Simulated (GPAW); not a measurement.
# Settings that the conductance of a Sc chain with one bond drawn out by 1.4 Å needs, part 3 of 4

Wanted: a convergence study of zero-bias transport through a Sc chain with one bond drawn out by 1.4 Å, with run times.

GPAW 26.7.0; GPAW LCAO, PAW setups; Landauer transmission from Green's functions with principal layers (ASE), zero bias.

So far, conductance (G₀): step 2 (base settings) 1.12; step 4 (varying the lead periods between scatterer and principal layer …) 1.13; step 6 (20 atoms, SCF mesh 1×1×2) 1.12; step 8 (grid spacing 0.3 Å) 1.12; step 9 (grid spacing 0.26 Å) 1.12.

## 11. Grid spacing: h = 0.16

The input, run.py:

```python
import json
import numpy as np
from ase import Atoms
from ase.transport.calculators import TransportCalculator
from gpaw import GPAW, FermiDirac
from gpaw.lcao.tools import get_lcao_hamiltonian
from scipy.linalg import eigh

# The junction with lead layers at both ends, along the third cell vector
device = Atoms(
    ['Sc', 'Sc', 'Sc', 'Sc', 'Sc', 'Sc', 'Sc', 'Sc', 'Sc', 'Sc', 'Sc', 'Sc'],
    positions=[
        [4.50000, 4.50000, 1.40000],
        [4.50000, 4.50000, 4.20000],
        [4.50000, 4.50000, 7.00000],
        [4.50000, 4.50000, 9.80000],
        [4.50000, 4.50000, 12.60000],
        [4.50000, 4.50000, 15.40000],
        [4.50000, 4.50000, 19.60000],
        [4.50000, 4.50000, 22.40000],
        [4.50000, 4.50000, 25.20000],
        [4.50000, 4.50000, 28.00000],
        [4.50000, 4.50000, 30.80000],
        [4.50000, 4.50000, 33.60000]],
    cell=[[9.0, 0.0, 0.0], [0.0, 9.0, 0.0], [0.0, 0.0, 35.0]],
    pbc=True)

# One principal layer of the lead: the first 4 atoms of the device
lead = Atoms(
    ['Sc', 'Sc', 'Sc', 'Sc'],
    positions=[
        [4.50000, 4.50000, 1.40000],
        [4.50000, 4.50000, 4.20000],
        [4.50000, 4.50000, 7.00000],
        [4.50000, 4.50000, 9.80000]],
    cell=[[9.0, 0.0, 0.0], [0.0, 9.0, 0.0], [0.0, 0.0, 11.2]],
    pbc=True)

settings = dict(mode='lcao', basis='dzp', xc='LDA', h=0.16,
                occupations=FermiDirac(0.1), maxiter=250,
                mixer=dict(beta=0.1, nmaxold=8, weight=100.0),
                convergence=dict(density=0.0001))
energies = np.arange(-3, 3 + 1e-9, 0.075)
eta = 0.0001
n1, n2 = 1, 1
# k and -k transmit alike, so half of the mesh across the current serves
mesh = [(i, j) for i in range(n1) for j in range(n2) if (i, j) <= (-i % n1, -j % n2)]
weights = np.array([1 if (i, j) == (-i % n1, -j % n2) else 2 for i, j in mesh]) / (n1 * n2)


def ground_state(atoms, size, txt):
    atoms.calc = GPAW(kpts={'size': size, 'gamma': True}, symmetry={'tolerance': 1e-3}, txt=txt, **settings)
    atoms.get_potential_energy()
    return atoms.calc.get_fermi_level()


def blocks(atoms, fermi, points, nz, cells):
    """H - E_F S and S between cell 0 and the cells above it, at each point across the current."""
    kz = np.arange(nz) / nz
    calc = atoms.calc.fixed_density(kpts=[(*k, z) for k in points for z in kz], symmetry='off', txt=None)
    H, S = get_lcao_hamiltonian(calc)
    H = (H - fermi * S).reshape(len(H), len(points), nz, *S.shape[1:])
    S = S.reshape(H.shape[1:])
    phases = [np.exp(-2j * np.pi * kz * R) / nz for R in cells]
    return [(np.einsum('skzij,z->ksij', H, p), np.einsum('kzij,z->kij', S, p)) for p in phases]


def pair(a, b):
    return np.block([[a, b], [b.T.conj(), a]])


def count_channels(h, s, cells, nk=240):
    """Half the number of times that the lead's bands cross each energy, unfolded to its shortest repeat."""
    b = len(h) // cells
    bands = []
    for k in (np.arange(nk + 1) + 0.5) / nk:
        hk, sk = h[:b, :b].copy(), s[:b, :b].copy()
        for R in range(1, cells):
            phase, block = np.exp(2j * np.pi * k * R), slice(R * b, (R + 1) * b)
            hk += h[:b, block] * phase + (h[:b, block] * phase).T.conj()
            sk += s[:b, block] * phase + (s[:b, block] * phase).T.conj()
        bands.append(eigh(hk, sk, eigvals_only=True))
    below = np.array(bands)[:, :, None] < energies
    return (below[1:] != below[:-1]).sum((0, 1)) / 2


fermi_lead = ground_state(lead, (1, 1, 10), 'lead.txt')
fermi_device = ground_state(device, (1, 1, 3), 'device.txt')
T, channels, eigen, tail, misfit, shifts = [], [], [], 0.0, 0.0, []
for first in range(0, len(mesh), 771):
    points = [(i / n1, j / n2) for i, j in mesh[first:first + 771]]
    (H0k, S0k), (H1k, S1k), (H2k, _) = blocks(lead, fermi_lead, points, 5, range(3))
    [(Hk, Sk)] = blocks(device, fermi_device, points, 2, [0])
    tail = max(tail, abs(H2k).max())
    for H0, S0, H1, S1, H, S in zip(H0k, S0k, H1k, S1k, Hk, Sk):
        n = len(S0)
        # Shift the lead onto the potential of the device's first layer
        shift = ((H[:, 0, 0] - H0[:, 0, 0]) / S0[0, 0]).real.mean()
        shifts.append(shift)
        misfit = max(misfit, abs(H[:, :n, :n] - H0 - shift * S0).max())
        Tk, Ck, Ek = [], [], []
        for s in range(len(H)):
            t = s % len(H0)  # a lead without moments serves both spins
            h1, s1 = pair(H0[t] + shift * S0, H1[t] + shift * S1), pair(S0, S1)
            leads = dict(h1=h1, s1=s1, energies=energies, eta=eta, eta1=eta, eta2=eta)
            calc = TransportCalculator(h=H[s], s=S, eigenchannels=0, **leads)
            Tk.append(calc.get_transmission())
            Ck.append(count_channels(h1, s1, 8))
        T.append(Tk)
        channels.append(Ck)
        eigen.append(Ek)
T, channels = np.array(T), np.array(channels)
mean, open_channels = np.einsum('kse,k->se', T, weights), np.einsum('kse,k->se', channels, weights)

print(f'basis functions: device {len(S)}, principal layer {n}')
print(f'Fermi level: lead {fermi_lead:.4f} eV, device {fermi_device:.4f} eV; lead shifted by {np.mean(shifts):.4f} eV')
print(f'largest coupling past the next layer {tail:.2e} eV, largest misfit of the first layer {misfit:.3f} eV')
print('  E-E_F (eV)   ' + 'T (one spin)  channels')
for e, t, c in zip(energies, mean.T, open_channels.T):
    print(f'{e:10.3f}  ', *[f'{x:11.4e}' for x in t], *[f'{x:9.4f}' for x in c])

kT = 8.617333e-5 * 500
fine = np.linspace(energies[0], energies[-1], 4001)
both = np.exp(np.interp(fine, energies, np.log(np.maximum(mean.sum(0) * 2 / len(mean), 1e-30))))
fermi = lambda mu: 1 / (1 + np.exp(np.clip((fine - mu) / kT, -200, 200)))
slope = fermi(0) * (1 - fermi(0)) / kT
G = np.trapezoid(both * slope, fine) / 2
seebeck = -np.trapezoid(both * slope * fine, fine) / (2 * G * 500) * 1e6
print(f'conductance at 500 K: {G:.5g} G0 a cell; thermopower {seebeck:.4g} uV/K')
bias = [0.1, 0.2, 0.5, 1.0, 1.5, 2.0]
current = [38.74 * np.trapezoid(both * (fermi(V / 2) - fermi(-V / 2)), fine) for V in bias]
for V, I in zip(bias, current):
    print(f'current from the zero-bias T(E) at {V} V: {I:.5g} uA')
zero = abs(energies).argmin()
json.dump(dict(energies=energies.tolist(), T=mean.tolist(), channels=open_channels.tolist(), G=G, seebeck=seebeck,
               bias=bias, current=current, tail=tail, misfit=misfit, shift=np.mean(shifts), n_device=len(S), n_lead=n,
               fermi=[fermi_lead, fermi_device], energy=device.get_potential_energy(),
               moments=device.get_magnetic_moments().tolist(), mesh=mesh, weights=weights.tolist(),
               T_k=T[:, :, zero].tolist(), eigen=np.array(eigen[0]).tolist()), open('result.json', 'w'))
```

On the command line:

```
$ OMP_NUM_THREADS=1 OPENBLAS_NUM_THREADS=2 python run.py
```

Output:

```text
basis functions: device 348, principal layer 116
Fermi level: lead -1.7955 eV, device -1.8381 eV; lead shifted by 0.0013 eV
largest coupling past the next layer 2.21e-08 eV, largest misfit of the first layer 0.021 eV
  E-E_F (eV)   T (one spin)  [channel counts left out]
    -3.000    5.6559e-11
    -2.925    5.5790e-11
    -2.850    5.4536e-11
[...]
2.925    1.6700e+00
     3.000    1.7483e+00
conductance at 500 K: 1.1221 G0 a cell; thermopower -11.3 uV/K
current from the zero-bias T(E) at 0.1 V: 8.6809 uA
current from the zero-bias T(E) at 0.2 V: 17.29 uA
current from the zero-bias T(E) at 0.5 V: 42.316 uA
current from the zero-bias T(E) at 1.0 V: 81.574 uA
current from the zero-bias T(E) at 1.5 V: 118.74 uA
current from the zero-bias T(E) at 2.0 V: 154.56 uA
```

Elapsed: 9.5 min, on 2 threads of Intel Xeon Platinum 8259CL at 2.50GHz (Skylake/Cascade Lake), shared host; peak memory 2.4 GiB.

The conductance equals that of the base run to 0.2 %.

## 12. Varying the grid spacing

Changes to run.py since step 11:

```diff
@@ -38,3 +38,3 @@
 
-settings = dict(mode='lcao', basis='dzp', xc='LDA', h=0.16,
+settings = dict(mode='lcao', basis='dzp', xc='LDA', h=0.14,
                 occupations=FermiDirac(0.1), maxiter=250,
```

Output:

```text
basis functions: device 348, principal layer 116
Fermi level: lead -1.7955 eV, device -1.8381 eV; lead shifted by 0.0013 eV
largest coupling past the next layer 2.21e-08 eV, largest misfit of the first layer 0.021 eV
  E-E_F (eV)   T (one spin)  [channel counts left out]
    -3.000    5.6576e-11
    -2.925    5.5806e-11
    -2.850    5.4554e-11
[...]
2.925    1.6706e+00
     3.000    1.7478e+00
conductance at 500 K: 1.1221 G0 a cell; thermopower -11.3 uV/K
current from the zero-bias T(E) at 0.1 V: 8.6807 uA
current from the zero-bias T(E) at 0.2 V: 17.29 uA
current from the zero-bias T(E) at 0.5 V: 42.317 uA
current from the zero-bias T(E) at 1.0 V: 81.577 uA
current from the zero-bias T(E) at 1.5 V: 118.74 uA
current from the zero-bias T(E) at 2.0 V: 154.56 uA
```

The job ended after 11 min (2 threads; peak memory 3.5 GiB).

One spin. The transmission, zone mean by energy, zero at the Fermi level:

| energy (eV) | transmission, zone mean |
| --- | --- |
| -3.00 | 5.7e-11 |
| -2.85 | 5.5e-11 |
| -2.70 | 3.9e-11 |
| -2.55 | 0.00588 |
| -2.33 | 0.169 |
| -2.17 | 0.305 |
| -2.02 | 0.451 |
| -1.88 | 0.576 |
| -1.73 | 0.665 |
| -1.57 | 0.724 |
| -1.35 | 0.774 |
| -1.20 | 0.792 |
| -1.05 | 0.804 |
| -0.90 | 0.814 |
| -0.75 | 0.824 |
| -0.60 | 0.835 |
| -0.38 | 0.850 |
| -0.23 | 0.883 |
| -0.07 | 1.01 |
| 0.00 | 1.15 |
| 0.07 | 1.22 |
| 0.15 | 1.24 |
| 0.23 | 1.21 |
| 0.38 | 1.16 |
| 0.60 | 1.10 |
| 0.75 | 1.04 |
| 0.90 | 1.03 |
| 1.05 | 1.02 |
| 1.20 | 1.01 |
| 1.35 | 1.01 |
| 1.57 | 0.948 |
| 1.73 | 0.888 |
| 1.80 | 0.995 |
| 1.88 | 0.891 |
| 2.02 | 0.253 |
| 2.17 | 0.0167 |
| 2.33 | 0.00390 |
| 2.55 | 3.2e-11 |
| 2.70 | 3.4e-11 |
| 2.85 | 1.0e-5 |
| 3.00 | 1.75 |

The conductance equals that of the base run to 0.2 %.

## 13. Convergence in the grid spacing

The runs and the base run on one axis.

This step: convergence of the conductance (GPAW 26.7.0).

The conductance stays at 1.12 G₀ for grid spacing from 0.14 to 0.3 Å.

## 14. Varying the periods in a principal layer

A principal layer must be long enough that orbitals couple only to the neighbouring layers.

This step: GPAW LCAO, PAW setups; Landauer transmission from Green's functions with principal layers (ASE), zero bias (GPAW 26.7.0).

Changes to run.py since step 12:

```diff
@@ -27,14 +27,12 @@
 
-# One principal layer of the lead: the first 4 atoms of the device
+# One principal layer of the lead: the first 2 atoms of the device
 lead = Atoms(
-    ['Sc', 'Sc', 'Sc', 'Sc'],
+    ['Sc', 'Sc'],
     positions=[
         [4.50000, 4.50000, 1.40000],
-        [4.50000, 4.50000, 4.20000],
-        [4.50000, 4.50000, 7.00000],
-        [4.50000, 4.50000, 9.80000]],
-    cell=[[9.0, 0.0, 0.0], [0.0, 9.0, 0.0], [0.0, 0.0, 11.2]],
+        [4.50000, 4.50000, 4.20000]],
+    cell=[[9.0, 0.0, 0.0], [0.0, 9.0, 0.0], [0.0, 0.0, 5.6]],
     pbc=True)
 
-settings = dict(mode='lcao', basis='dzp', xc='LDA', h=0.14,
+settings = dict(mode='lcao', basis='dzp', xc='LDA', h=0.2,
                 occupations=FermiDirac(0.1), maxiter=250,
@@ -86,3 +84,3 @@
 
-fermi_lead = ground_state(lead, (1, 1, 10), 'lead.txt')
+fermi_lead = ground_state(lead, (1, 1, 20), 'lead.txt')
 fermi_device = ground_state(device, (1, 1, 3), 'device.txt')
@@ -107,3 +105,3 @@
             Tk.append(calc.get_transmission())
-            Ck.append(count_channels(h1, s1, 8))
+            Ck.append(count_channels(h1, s1, 4))
         T.append(Tk)
```

Output:

```text
basis functions: device 348, principal layer 58
Fermi level: lead -1.7956 eV, device -1.8380 eV; lead shifted by 0.0007 eV
largest coupling past the next layer 2.75e-01 eV, largest misfit of the first layer 0.007 eV
  E-E_F (eV)   T (one spin)  [channel counts left out]
    -3.000    2.1181e-11
    -2.925    1.8645e-11
    -2.850    1.5633e-11
    -2.775    1.1327e-11
    -2.700    2.0513e-12
    -2.625   -3.9866e-11
    -2.550    1.2972e-02
    -2.475    4.3901e-02
    -2.400    8.5060e-02
    -2.325    1.4101e-01
    -2.250    2.1071e-01
    -2.175    2.9030e-01
    -2.100    3.7707e-01
    -2.025    4.6586e-01
    -1.950    5.4631e-01
    -1.875    6.0824e-01
[...]
2.475    3.4036e-11
     2.550    5.1369e-12
     2.625    4.3685e-12
     2.700    5.5894e-12
     2.775    1.0222e-10
     2.850    2.8385e-01
     2.925    1.5765e+00
     3.000    1.5447e+00
conductance at 500 K: 1.0381 G0 a cell; thermopower -10.66 uV/K
current from the zero-bias T(E) at 0.1 V: 8.0399 uA
current from the zero-bias T(E) at 0.2 V: 16.038 uA
current from the zero-bias T(E) at 0.5 V: 37.503 uA
current from the zero-bias T(E) at 1.0 V: 68.394 uA
current from the zero-bias T(E) at 1.5 V: 104.43 uA
current from the zero-bias T(E) at 2.0 V: 127.5 uA
```

It took 3.6 min on 2 threads; peak memory 1.2 GiB.

This step gave:

```
conductance                                    : 1.038 G₀
largest coupling past the next principal layer : 0.2753 eV
largest misfit of the first principal layer    : 0.006791 eV
shift that aligns the lead                     : 7.29e-4 eV
basis functions of a principal layer           : 58
transmission at the Fermi level (one spin)     : 1.027
```

One spin. Table of transmission, zone mean by energy, zero at the Fermi level:

| energy (eV) | transmission, zone mean |
| --- | --- |
| -3.00 | 2.1e-11 |
| -2.77 | 1.1e-11 |
| -2.55 | 0.0130 |
| -2.40 | 0.0851 |
| -2.17 | 0.290 |
| -1.95 | 0.546 |
| -1.73 | 0.668 |
| -1.57 | 0.688 |
| -1.35 | 0.814 |
| -1.20 | 0.926 |
| -1.12 | 0.918 |
| -0.90 | 1.9e-6 |
| -0.75 | 0.983 |
| -0.53 | 0.807 |
| -0.30 | 0.783 |
| -0.07 | 0.965 |
| 0.00 | 1.03 |
| 0.07 | 1.14 |
| 0.15 | 1.22 |
| 0.30 | 0.0540 |
| 0.38 | 1.15 |
| 0.53 | 1.12 |
| 0.75 | 1.03 |
| 0.90 | 1.01 |
| 1.12 | 0.954 |
| 1.35 | 1.01 |
| 1.57 | 0.954 |
| 1.73 | 0.884 |
| 1.80 | 0.994 |
| 1.95 | 0.550 |
| 2.17 | 0.0182 |
| 2.40 | 0.00287 |
| 2.55 | 5.1e-12 |
| 2.77 | 1.0e-10 |
| 3.00 | 1.54 |

Not self-consistent under bias; the bias window is split evenly. The current through one cell, from the zero-bias transmission by bias:

| bias (V) | current through one cell, from the zero-bias transmission (μA) |
| --- | --- |
| 0.100 | 8.04 |
| 0.200 | 16.0 |
| 0.500 | 37.5 |
| 1.000 | 68.4 |
| 1.500 | 104 |
| 2.000 | 128 |

The conductance, 1.04 G₀, lies 7.5 % below that of the base run. Couplings past the next layer reach 0.28 eV, too large to drop without error; the matrix elements of the cell's first layer differ from the bulk lead's by up to 0.0068 eV. That layer keeps its own values in the calculation, and only beyond it is the lead taken as perfect.

## 15. Varying the periods in a principal layer

Changes to run.py since step 14:

```diff
@@ -27,9 +27,10 @@
 
-# One principal layer of the lead: the first 2 atoms of the device
+# One principal layer of the lead: the first 3 atoms of the device
 lead = Atoms(
-    ['Sc', 'Sc'],
+    ['Sc', 'Sc', 'Sc'],
     positions=[
         [4.50000, 4.50000, 1.40000],
-        [4.50000, 4.50000, 4.20000]],
-    cell=[[9.0, 0.0, 0.0], [0.0, 9.0, 0.0], [0.0, 0.0, 5.6]],
+        [4.50000, 4.50000, 4.20000],
+        [4.50000, 4.50000, 7.00000]],
+    cell=[[9.0, 0.0, 0.0], [0.0, 9.0, 0.0], [0.0, 0.0, 8.4]],
     pbc=True)
@@ -84,3 +85,3 @@
 
-fermi_lead = ground_state(lead, (1, 1, 20), 'lead.txt')
+fermi_lead = ground_state(lead, (1, 1, 14), 'lead.txt')
 fermi_device = ground_state(device, (1, 1, 3), 'device.txt')
@@ -105,3 +106,3 @@
             Tk.append(calc.get_transmission())
-            Ck.append(count_channels(h1, s1, 4))
+            Ck.append(count_channels(h1, s1, 6))
         T.append(Tk)
```

Output:

```text
basis functions: device 348, principal layer 87
Fermi level: lead -1.7958 eV, device -1.8380 eV; lead shifted by 0.0008 eV
largest coupling past the next layer 9.22e-04 eV, largest misfit of the first layer 0.009 eV
  E-E_F (eV)   T (one spin)  [channel counts left out]
    -3.000    4.1383e-11
    -2.925    4.0575e-11
    -2.850    3.9172e-11
    -2.775    3.5848e-11
    -2.700    2.3716e-11
    -2.625   -7.9601e-11
    -2.550    5.9638e-03
    -2.475    5.2382e-02
    -2.400    1.0887e-01
    -2.325    1.6948e-01
    -2.250    2.3518e-01
    -2.175    3.0637e-01
    -2.100    3.8056e-01
    -2.025    4.5332e-01
    -1.950    5.2054e-01
    -1.875    5.8205e-01
[...]
2.475    7.8431e-11
     2.550    7.8119e-11
     2.625    8.0973e-11
     2.700    8.6881e-11
     2.775    1.3951e-10
     2.850    8.2023e-06
     2.925    1.6660e+00
     3.000    1.7501e+00
conductance at 500 K: 1.122 G0 a cell; thermopower -11.26 uV/K
current from the zero-bias T(E) at 0.1 V: 8.6812 uA
current from the zero-bias T(E) at 0.2 V: 17.295 uA
current from the zero-bias T(E) at 0.5 V: 42.338 uA
current from the zero-bias T(E) at 1.0 V: 81.591 uA
current from the zero-bias T(E) at 1.5 V: 118.75 uA
current from the zero-bias T(E) at 2.0 V: 154.58 uA
```

Run time: 4 min. Hardware: 2 threads; peak memory 1.2 GiB.

Numbers from this step:

| Quantity | Value |
| --- | --- |
| conductance | 1.122 G₀ |
| largest coupling past the next principal layer | 9.22e-4 eV |
| largest misfit of the first principal layer | 0.009297 eV |
| shift that aligns the lead | 7.58e-4 eV |
| basis functions of a principal layer | 87 |
| transmission at the Fermi level (one spin) | 1.142 |

One spin. Transmission, zone mean against energy, zero at the Fermi level:

energy (eV), transmission, zone mean and a bar:
```
    -3.00       0.00 
    -2.77       0.00 
    -2.55       0.01 
    -2.40       0.11 ##
    -2.17       0.31 #####
    -1.95       0.52 #########
    -1.73       0.67 ###########
    -1.57       0.72 ############
    -1.35       0.77 #############
    -1.12       0.80 ##############
    -0.90       0.81 ##############
    -0.75       0.82 ##############
    -0.53       0.84 ##############
    -0.30       0.88 ###############
    -0.07       1.01 #################
     0.00       1.14 ####################
     0.07       1.22 #####################
     0.15       1.24 #####################
     0.30       1.19 ####################
     0.53       1.13 ###################
     0.75       1.04 ##################
     0.90       1.03 ##################
     1.12       1.02 #################
     1.35       1.01 #################
     1.57       0.95 ################
     1.73       0.89 ###############
     1.80       0.99 #################
     1.95       0.56 ##########
     2.17       0.02 
     2.40       0.00 
     2.55       0.00 
     2.77       0.00 
     3.00       1.75 ##############################
```

Not self-consistent under bias; the bias window is split evenly. Current through one cell, from the zero-bias transmission against bias:

| bias (V) | current through one cell, from the zero-bias transmission (μA) |
| --- | --- |
| 0.100 | 8.68 |
| 0.200 | 17.3 |
| 0.500 | 42.3 |
| 1.000 | 81.6 |
| 1.500 | 119 |
| 2.000 | 155 |

The conductance equals that of the base run to 0.2 %. Couplings past the next layer reach 9.2e-4 eV, small enough to drop; the matrix elements of the cell's first layer differ from the bulk lead's by up to 0.0093 eV. That layer keeps its own values in the calculation, and only beyond it is the lead taken as perfect.

## 16. Periods in a principal layer

Changes to run.py since step 15:

```diff
@@ -27,5 +27,5 @@
 
-# One principal layer of the lead: the first 3 atoms of the device
+# One principal layer of the lead: the first 5 atoms of the device
 lead = Atoms(
-    ['Sc', 'Sc', 'Sc'],
+    ['Sc', 'Sc', 'Sc', 'Sc', 'Sc'],
     positions=[
@@ -33,4 +33,6 @@
         [4.50000, 4.50000, 4.20000],
-        [4.50000, 4.50000, 7.00000]],
-    cell=[[9.0, 0.0, 0.0], [0.0, 9.0, 0.0], [0.0, 0.0, 8.4]],
+        [4.50000, 4.50000, 7.00000],
+        [4.50000, 4.50000, 9.80000],
+        [4.50000, 4.50000, 12.60000]],
+    cell=[[9.0, 0.0, 0.0], [0.0, 9.0, 0.0], [0.0, 0.0, 14.0]],
     pbc=True)
@@ -85,3 +87,3 @@
 
-fermi_lead = ground_state(lead, (1, 1, 14), 'lead.txt')
+fermi_lead = ground_state(lead, (1, 1, 8), 'lead.txt')
 fermi_device = ground_state(device, (1, 1, 3), 'device.txt')
@@ -106,3 +108,3 @@
             Tk.append(calc.get_transmission())
-            Ck.append(count_channels(h1, s1, 6))
+            Ck.append(count_channels(h1, s1, 10))
         T.append(Tk)
```

Output:

```text
basis functions: device 348, principal layer 145
Fermi level: lead -1.7938 eV, device -1.8380 eV; lead shifted by 0.0009 eV
largest coupling past the next layer 1.31e-14 eV, largest misfit of the first layer 0.095 eV
  E-E_F (eV)   T (one spin)  [channel counts left out]
    -3.000    5.5440e-11
    -2.925    5.4661e-11
    -2.850    5.3378e-11
[...]
2.925    1.6658e+00
     3.000    1.7516e+00
conductance at 500 K: 1.1224 G0 a cell; thermopower -11.33 uV/K
current from the zero-bias T(E) at 0.1 V: 8.6829 uA
current from the zero-bias T(E) at 0.2 V: 17.292 uA
current from the zero-bias T(E) at 0.5 V: 42.312 uA
current from the zero-bias T(E) at 1.0 V: 81.524 uA
current from the zero-bias T(E) at 1.5 V: 118.67 uA
current from the zero-bias T(E) at 2.0 V: 154.49 uA
```

Elapsed: 4.2 min, on 2 threads; peak memory 1.3 GiB.

The conductance equals that of the base run to 0.2 %. Couplings past the next layer reach 1.3e-14 eV, small enough to drop; the matrix elements of the cell's first layer differ from the bulk lead's by up to 0.095 eV. That layer keeps its own values in the calculation, and only beyond it is the lead taken as perfect.

## 17. Convergence in the periods in a principal layer

The runs and the base run on one axis.

This step: convergence of the conductance (GPAW 26.7.0).

Conductance against periods in a principal layer:

| periods in a principal layer | conductance (G₀) |
| --- | --- |
| 2.00 | 1.04 |
| 3.00 | 1.12 |
| 4.00 | 1.12 |
| 5.00 | 1.12 |

(Continued in part 4 of 4.)

[Logs are printed without paths, hosts, clocks, repeated set-up lines and the standing remarks that a program may print on its own settings, such as how far it seeks lower states.]

[Hosts, paths, dates, database ids (printed as entryN), source tags and the programs' standing remarks are cut or masked in the printed files.]
